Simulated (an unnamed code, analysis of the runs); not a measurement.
# A defect in a wire: Al wire along [111], 7 atoms a period, Ni in place of one Al, part 2 of 2

Aim: how much does this defect scatter, and at which energies?

unnamed code; DFT PBE, plane waves, PAW; relaxation of a wire's period (the session's first sound run).

So far. Step 3 (Bands of the perfect wire): At the computed energy nearest the Fermi level there are 2 channels a spin, and the thermal average gives 2.00 G₀. Step 4 (Relaxing the junction): The largest force component on a free atom ends at 0.052 eV/Å, under the limit of 0.06. Ni ends nearest to Al at 2.37 Å, Al at 2.38 Å, Al at 2.38 Å, Al at 2.39 Å and Al at 2.39 Å; its sphere holds +0.15 μB.

### 5. Transmission

This step: DFT PBE, plane waves, PAW; transmission of a junction in a wire (unnamed code).

The cell is now read as a scatterer between two semi-infinite leads, named by two sites one period apart. The scattering states in its self-consistent potential are matched to the leads' states at each energy. One point across is taken, as for a wire in vacuum.

Contents of input.yaml:

```yaml
crystal:
  lattice:
    - [9.657, 0.0, 0.0]
    - [0.0, 10.099, 0.0]
    - [0.0, 0.0, 24.6322110779]
  atoms:
    - { symbol: Al, position: [0.499985057, 0.499982483, 0.0] }
    - { symbol: Al, position: [0.352161272, 0.418486686, 0.08458936] }
    - { symbol: Al, position: [0.499985057, 0.663180412, 0.084680855] }
    - { symbol: Al, position: [0.647808842, 0.418486686, 0.08458936] }
    - { symbol: Al, position: [0.352161272, 0.58147828, 0.16541064] }
    - { symbol: Al, position: [0.499985057, 0.336784554, 0.165319145] }
    - { symbol: Al, position: [0.647808842, 0.58147828, 0.16541064] }
    - { symbol: Al, position: [0.5012896243, 0.4999657982, 0.2508102276] }
[... 16 atom lines left out ...]
    - { symbol: Al, position: [0.647808842, 0.418486686, 0.83458936] }
    - { symbol: Al, position: [0.352161272, 0.58147828, 0.91541064] }
    - { symbol: Al, position: [0.499985057, 0.336784554, 0.915319145] }
    - { symbol: Al, position: [0.647808842, 0.58147828, 0.91541064] }
magnetization:
  spin_polarized: true
kpoints:
  mp_grid: { grid: [1, 1, 4] }
scf:
  occupations: { method: fermi_dirac, width: 0.05 }
hamiltonian:
  xc: pbe
output:
  transmission:
    e_range: [-1.26, 1.26]
    de: 0.035
    kmesh: [1, 1]
    reduced_basis: true
    leads: [[21, 0]]
  dos: { projected: true, e_range: [-4, 3] }
  write_potential: true
  write_density: true
  volumetric_format: npy
  elf: true
basis:
  ecutwfc: "350 eV"
```

On the command line:

```sh
$ dft run input.yaml --threads 4 --pin off --max-ram 16384MiB --backend cpu --events-out ev --progress --plain --runs-dir out
```

Elapsed: 5.3 min, on 4 threads of Arm Neoverse V1, shared host; peak memory 3 GiB; 18 min of CPU time.

Numbers from this step:

```yaml
energy_at_zero_smearing: -20326.2105 eV
total_moment: 1.093 μB
absolute_moment: 1.301 μB
transmission_at_the_energy_nearest_the_fermi_level_spin_up: 1.834
transmission_at_the_energy_nearest_the_fermi_level_spin_down: 1.742
channels_at_the_energy_nearest_the_fermi_level_spin_up: 2
channels_at_the_energy_nearest_the_fermi_level_spin_down: 2
step_of_the_lead_s_hamiltonian: 335.6 meV
conductance_of_the_junction: 1.781 G₀
```

The transmission by energy, zero at the Fermi level:

| energy (eV) | spin up | spin down |
| --- | --- | --- |
| -1.26 | 0.00648 | 1.6e-4 |
| -1.16 | 0.300 | 0.621 |
| -1.01 | 1.46 | 1.57 |
| -0.94 | 1.56 | 1.67 |
| -0.91 | 1.54 | 1.70 |
| -0.77 | 0.901 | 1.30 |
| -0.67 | 0 | 0 |
| -0.53 | 1.28 | 1.26 |
| -0.46 | 1.49 | 1.50 |
| -0.42 | 1.44 | 1.53 |
| -0.32 | 1.39 | 1.36 |
| -0.28 | 1.46 | 1.14 |
| -0.17 | 1.88 | 1.54 |
| -0.07 | 1.84 | 1.75 |
| 0.00 | 1.83 | 1.74 |
| 0.07 | 1.82 | 1.68 |
| 0.17 | 1.81 | 1.65 |
| 0.32 | 1.85 | 1.89 |
| 0.42 | 1.87 | 1.88 |
| 0.53 | 1.92 | 1.92 |
| 0.59 | 1.97 | 1.97 |
| 0.67 | 1.83 | 1.73 |
| 0.70 | 2.01 | 1.99 |
| 0.77 | 0.376 | 0.614 |
| 0.91 | 0.141 | 0.294 |
| 1.01 | 0 | 0 |
| 1.16 | 0.107 | 0.386 |
| 1.26 | 0.303 | 0.269 |

Table of open channels of the lead by energy, zero at the Fermi level:

| energy (eV) | spin up | spin down |
| --- | --- | --- |
| -1.190 | 4 | 4 |
| -1.085 | 3 | 3 |
| -1.015 | 3 | 3 |
| -0.910 | 3 | 3 |
| -0.805 | 3 | 3 |
| -0.700 | 0 | 1 |
| -0.595 | 0 | 0 |
| -0.490 | 2 | 2 |
| -0.385 | 2 | 2 |
| -0.315 | 2 | 2 |
| -0.210 | 2 | 2 |
| -0.105 | 2 | 2 |
| 0.000 | 2 | 2 |
| 0.105 | 2 | 2 |
| 0.210 | 2 | 2 |
| 0.315 | 3 | 3 |
| 0.385 | 3 | 3 |
| 0.490 | 3 | 3 |
| 0.595 | 3 | 3 |
| 0.700 | 4 | 4 |
| 0.805 | 1 | 1 |
| 0.910 | 1 | 1 |
| 1.015 | 0 | 0 |
| 1.085 | 1 | 1 |
| 1.190 | 1 | 1 |

Projected DOS an atom over height of the atomic layer and energy from the Fermi level. Layers: Al Al3 Al3 Al Al2Ni Al3 Al Al3 Al3 Al Al3 Al3 (hydrogen named only where alone); broadened by a Gaussian of 0.15 eV, since few k-points sample the long cell.

Values in states/eV, 22 rows by 12 columns, each cell a mean:
```
0.44 0.67 0.66 0.54 0.55 0.55 0.32 0.48 0.50 0.48 0.58 0.60
0.10 0.47 0.50 0.38 0.89 0.91 0.26 0.55 0.51 0.11 0.30 0.30
0.16 0.96 0.94 0.27 0.55 0.55 0.26 1.14 1.15 0.21 1.00 1.00
0.29 1.08 0.97 0.39 0.31 0.31 0.32 0.94 0.96 0.39 1.07 1.13
0.37 0.50 0.45 0.39 0.35 0.39 0.29 0.38 0.39 0.38 0.63 0.64
0.41 0.23 0.25 0.44 0.61 0.68 0.25 0.21 0.22 0.31 0.30 0.26
0.45 0.21 0.22 0.56 0.97 0.89 0.31 0.21 0.20 0.36 0.22 0.18
0.46 0.21 0.21 0.59 1.18 1.05 0.37 0.24 0.21 0.42 0.19 0.17
0.47 0.30 0.33 0.55 0.93 0.86 0.43 0.44 0.44 0.46 0.26 0.28
0.50 0.84 0.90 0.59 1.16 0.76 0.49 1.08 1.11 0.55 0.61 0.66
0.45 1.75 1.73 0.60 1.82 0.68 0.74 1.55 1.54 0.56 1.67 1.65
0.21 0.86 0.83 0.36 2.15 0.58 0.63 0.77 0.75 0.29 1.07 1.06
0.17 0.26 0.24 0.20 2.14 0.43 0.46 0.35 0.36 0.25 0.34 0.34
0.36 0.53 0.51 0.48 1.72 0.35 0.57 0.37 0.39 0.35 0.62 0.63
0.69 0.58 0.57 0.62 1.37 0.31 0.78 0.49 0.51 0.59 0.45 0.46
0.87 0.44 0.45 0.63 0.95 0.27 0.82 0.51 0.52 0.85 0.27 0.27
1.36 0.33 0.35 0.80 0.85 0.30 0.69 0.37 0.36 1.43 0.54 0.54
1.03 0.26 0.27 0.91 0.76 0.29 0.54 0.20 0.20 0.92 0.35 0.35
0.34 0.10 0.10 0.44 0.29 0.14 0.29 0.07 0.07 0.29 0.09 0.09
0.21 0.06 0.07 0.24 0.10 0.09 0.23 0.04 0.05 0.20 0.05 0.05
0.19 0.05 0.05 0.21 0.08 0.07 0.21 0.05 0.05 0.20 0.05 0.05
0.21 0.04 0.05 0.23 0.09 0.08 0.25 0.07 0.07 0.24 0.06 0.07
```
Columns: height of the atomic layer (Å) from 0 to 22.5 (not evenly spaced); rows upwards: energy from the Fermi level (eV) from -3.98 to 1.47.

Site moment by element, in μB:

| element | atoms | mean | spread (r.m.s.) | least | largest |
| --- | --- | --- | --- | --- | --- |
| Al | 27 | 0.007 | 0.017 | -0.002 | 0.088 |
| Ni | 1 | 0.306 | 0.000 | 0.306 | 0.306 |

The atoms farthest from the mean of their element:

| atom | x, y, z (Å) | site moment (μB) |
| --- | --- | --- |
| Al12 | 3.28, 5.90, 10.17 | 0.088 |
| Al13 | 5.12, 3.31, 10.23 | 0.028 |
| Al14 | 6.51, 5.63, 10.23 | 0.023 |
| Al18 | 6.19, 4.27, 14.32 | -0.002 |
| Al17 | 4.75, 6.75, 14.37 | 0.000 |
| Al16 | 3.33, 4.29, 14.36 | 0.000 |
| Al25 | 6.26, 4.23, 20.56 | 0.001 |
| Al15 | 4.74, 5.12, 12.22 | 0.001 |

Spin density in the ca plane at fractional y = 0.425, with atoms of Al and Ni within 0.2 Å of it.

Ten even steps from '0' (-0.01 e/Å³) to '9' (0.50 e/Å³), each cell a mean:
```
00000000000000000000000000000000000000000000
00000000000000000000000000000000000000000000
00000000000000000000000000000000000000000000
00000000000000000000000000000000000000000000
00000000000000000000000000000000000000000000
00000000000000000000000000000000000000000000
00000000000000000000000000000000000000000000
00000000000000000000011000000000000000000000
00000000000000000000027520000000000000000000
00000000000000000000007930000000000000000000
00000000000000000000001200000000000000000000
00000000000000000000000000000000000000000000
00000000000000000000000000000000000000000000
00000000000000000000000000000000000000000000
00000000000000000000000000000000000000000000
00000000000000000000000000000000000000000000
00000000000000000000000000000000000000000000
00000000000000000000000000000000000000000000
00000000000000000000000000000000000000000000
00000000000000000000000000000000000000000000
00000000000000000000000000000000000000000000
00000000000000000000000000000000000000000000
00000000000000000000000000000000000000000000
00000000000000000000000000000000000000000000
```
Columns run along c (16.0 Å, from fractional 0.00 to 0.65 of the cell), rows up along a (9.7 Å). Atoms in or near the plane, at fractional coordinates: Al at (0.08, 0.35), Al at (0.08, 0.65), Ni at (0.34, 0.60), Al at (0.58, 0.34), Al at (0.58, 0.64).

ELF in the ca plane at fractional y = 0.425, with atoms of Al and Ni within 0.2 Å of it. It is the smooth field of the valence electrons, not physical close to the nuclei.

Values, 13 rows by 16 columns, each cell a mean:
```
0.00 0.04 0.09 0.09 0.03 0.00 0.00 0.00 0.01 0.05 0.09 0.03 0.00 0.01 0.05 0.08
0.06 0.37 0.48 0.30 0.12 0.03 0.01 0.01 0.06 0.24 0.34 0.14 0.02 0.19 0.41 0.32
0.24 0.76 0.81 0.58 0.26 0.09 0.04 0.06 0.15 0.44 0.54 0.27 0.08 0.57 0.80 0.65
0.50 0.77 0.63 0.71 0.41 0.23 0.17 0.13 0.16 0.48 0.62 0.37 0.25 0.79 0.65 0.77
0.69 0.54 0.30 0.67 0.51 0.48 0.45 0.24 0.34 0.38 0.63 0.51 0.49 0.75 0.27 0.60
0.68 0.66 0.41 0.59 0.59 0.69 0.59 0.34 0.39 0.38 0.55 0.70 0.62 0.76 0.35 0.60
0.54 0.64 0.52 0.52 0.56 0.73 0.51 0.58 0.38 0.47 0.46 0.76 0.51 0.67 0.54 0.55
0.71 0.64 0.31 0.61 0.58 0.62 0.61 0.73 0.28 0.49 0.41 0.63 0.61 0.78 0.32 0.59
0.65 0.56 0.34 0.69 0.49 0.38 0.45 0.70 0.23 0.68 0.42 0.38 0.50 0.79 0.28 0.60
0.43 0.82 0.77 0.70 0.37 0.16 0.22 0.78 0.84 0.80 0.42 0.19 0.26 0.81 0.70 0.78
0.18 0.67 0.75 0.51 0.22 0.05 0.08 0.58 0.78 0.58 0.27 0.08 0.08 0.58 0.79 0.64
0.03 0.24 0.35 0.23 0.08 0.01 0.01 0.19 0.32 0.21 0.10 0.03 0.01 0.18 0.38 0.30
0.00 0.02 0.05 0.06 0.02 0.00 0.00 0.01 0.02 0.03 0.03 0.01 0.00 0.01 0.04 0.07
```
Columns run along c (16.0 Å, from fractional 0.00 to 0.65 of the cell), rows up along a (9.7 Å). Atoms in or near the plane, at fractional coordinates: Al at (0.08, 0.35), Al at (0.08, 0.65), Ni at (0.34, 0.60), Al at (0.58, 0.34), Al at (0.58, 0.64).

Valence density in the ca plane at fractional y = 0.425, with atoms of Al and Ni within 0.2 Å of it. It is the smooth field of the valence electrons, not physical close to the nuclei.

Ten steps, logarithmic in the rise over the least value, from '0' (0 e/Å³) to '9' (29 e/Å³), each cell a mean:
```
00000000000000000000000000000000000000000000
00000000000000000000000000000000000000000000
00000000000000000000000000000000000000000000
00000000000000000000000000000000000000000000
00000000000000000000000000000000000000000000
00000000000000000000000000000000000000000000
00000001100000000000000000000000000000000100
00010000110000000000013321110000000000000011
00110000111000000000147852111100000001000011
01111001111110000001259973111111000011100111
11111111111111111011137752111111110111111111
01111111111111111011112321111111110111111111
01111111111111111011111111110111110111111111
01111111111111100011111111100000000111111111
00111001111100000000110001100000000011100111
00010000110000000000100001100000000001000011
00000001100000000000000011100000000000000011
00000000000000000000000010000000000000000000
00000000000000000000000000000000000000000000
00000000000000000000000000000000000000000000
00000000000000000000000000000000000000000000
00000000000000000000000000000000000000000000
00000000000000000000000000000000000000000000
00000000000000000000000000000000000000000000
```
Columns run along c (16.0 Å, from fractional 0.00 to 0.65 of the cell), rows up along a (9.7 Å). Atoms in or near the plane, at fractional coordinates: Al at (0.08, 0.35), Al at (0.08, 0.65), Ni at (0.34, 0.60), Al at (0.58, 0.34), Al at (0.58, 0.64).

By hand: the program gives 1.4148 × 10^14 S/m² over the cell's cross-section of 97.53 Å² = 9.753 × 10^-19 m², so one cell conducts 1.380 × 10^-4 S. Divided by G0 = 2e²/h = 7.748 × 10^-5 S this is 1.78 G0, a resistance of 7.25 kΩ.

The conductance is 1.78 G₀, with 2 spin-up and 2 spin-down channels open in the lead. The lead's Hamiltonian steps by 335.6 meV, which the program calls too much for a lead. The largest term of the program's error estimate is 20 %.

### 6. Landauer integrals

This step: Landauer integrals over the computed T(E), interpolated linearly between its energies (analysis of the runs above).

Conductance and thermopower are moments of T(E) over the thermal window; sliding the window along E stands for a gate that leaves T(E) rigid.

This step gave:

```
conductance at 300 K, interpolated from T(E) : 1.780 G₀
thermopower at 300 K                         : 1.305 μV/K
Lorenz number over L0                        : 0.9837
spin polarisation of the transmission        : 2.556 %
```

T(E) held rigid; rough near sharp steps of T(E). The conductance at 300 K by shift of the leads' level:

| shift of the leads' level (eV) | conductance at 300 K (G₀) |
| --- | --- |
| -0.900 | 1.56 |
| -0.850 | 1.45 |
| -0.800 | 1.17 |
| -0.700 | 0.216 |
| -0.650 | 0.0987 |
| -0.600 | 0.305 |
| -0.550 | 0.829 |
| -0.450 | 1.42 |
| -0.400 | 1.39 |
| -0.350 | 1.32 |
| -0.300 | 1.30 |
| -0.200 | 1.52 |
| -0.150 | 1.70 |
| -0.100 | 1.77 |
| -0.050 | 1.79 |
| 0.050 | 1.75 |
| 0.100 | 1.70 |
| 0.150 | 1.69 |
| 0.200 | 1.78 |
| 0.300 | 1.86 |
| 0.350 | 1.87 |
| 0.400 | 1.88 |
| 0.450 | 1.89 |
| 0.550 | 1.88 |
| 0.600 | 1.75 |
| 0.650 | 1.65 |
| 0.700 | 1.58 |
| 0.800 | 0.604 |
| 0.850 | 0.392 |
| 0.900 | 0.238 |

T(E) held rigid; rough near sharp steps of T(E). Table of thermopower at 300 K by shift of the leads' level:

| shift of the leads' level (eV) | thermopower at 300 K (μV/K) |
| --- | --- |
| -0.900 | 5.94 |
| -0.850 | 19.2 |
| -0.800 | 48.1 |
| -0.700 | 183 |
| -0.650 | -56.2 |
| -0.600 | -176 |
| -0.550 | -86.6 |
| -0.450 | -6.97 |
| -0.400 | 5.27 |
| -0.350 | 4.65 |
| -0.300 | 1.36 |
| -0.200 | -19.9 |
| -0.150 | -10.3 |
| -0.100 | -3.50 |
| -0.050 | -0.424 |
| 0.050 | 3.04 |
| 0.100 | 3.09 |
| 0.150 | -3.73 |
| 0.200 | -6.24 |
| 0.300 | -1.23 |
| 0.350 | -0.766 |
| 0.400 | -0.716 |
| 0.450 | -0.849 |
| 0.550 | 5.26 |
| 0.600 | 12.4 |
| 0.650 | 4.53 |
| 0.700 | 24.9 |
| 0.800 | 81.3 |
| 0.850 | 65.4 |
| 0.900 | 98.8 |

The two levels move by half the bias each and T(E) is held rigid. Current from the zero-bias T(E) against bias:

| bias (V) | current from the zero-bias T(E) (μA) |
| --- | --- |
| 0.000 | 0 |
| 0.100 | 13.8 |
| 0.200 | 27.4 |
| 0.300 | 40.7 |
| 0.400 | 53.7 |
| 0.500 | 66.1 |
| 0.600 | 78.3 |
| 0.700 | 90.6 |
| 0.800 | 103 |
| 0.900 | 116 |
| 1.000 | 128 |
| 1.100 | 140 |
| 1.200 | 149 |
| 1.300 | 156 |
| 1.400 | 163 |
| 1.500 | 170 |
| 1.600 | 177 |
| 1.700 | 184 |
| 1.800 | 191 |
| 1.900 | 198 |

By hand, Mott's formula: S = −(π²k²T/3e) d ln T/dE, and π²k²T/3e = 7.33 μV/K × eV at 300 K. The computed T is 3.59 at -0.070 eV and 3.51 at +0.070 eV (both spins added), so d ln T/dE ≈ -0.166 per eV and S ≈ 1.21 μV/K, against 1.30 from the integrals.

The thermopower is 1.30 μV/K. The Lorenz ratio is 0.98, where the Wiedemann-Franz law gives 1. Moving the level by up to 0.1 eV either way gives -3.5 to 3.1 μV/K.

### 7. Results

```json
{
  "conductance of the perfect wire": "2.00 G₀",
  "conductance, Ni in place of one Al": "1.78 G₀",
  "thermopower, Ni in place of one Al": "1.30 μV/K"
}
```

Summed over the computed window, 56 % of the lead's open channels pass the defect; the conductance at 300 K is 1.78 G₀. With Ni in place of one Al, 89 % of the conductance of that run's own lead (2.00 G₀) is left, so it scatters little at the Fermi level. Transport is coherent and elastic here: the atoms are frozen, so scattering by vibrations plays no part. No search over magnetic orders was made; another may lie lower. In 1 run the program finds the step of the lead's Hamiltonian too large, so longer leads may change the transmission. One term of the program's error estimate for a conductance, of a junction or of the perfect wire, reaches 20 % in this session. A cutoff under the files' recommended one was taken to save time; its effect on T(E) was not tested here.

[Logs are printed without paths, hosts, clocks, repeated set-up lines and the standing remarks that a program may print on its own settings, such as how far it seeks lower states.]

[Hosts, paths, dates, database ids (printed as entryN), source tags and the programs' standing remarks are cut or masked in the printed files.]
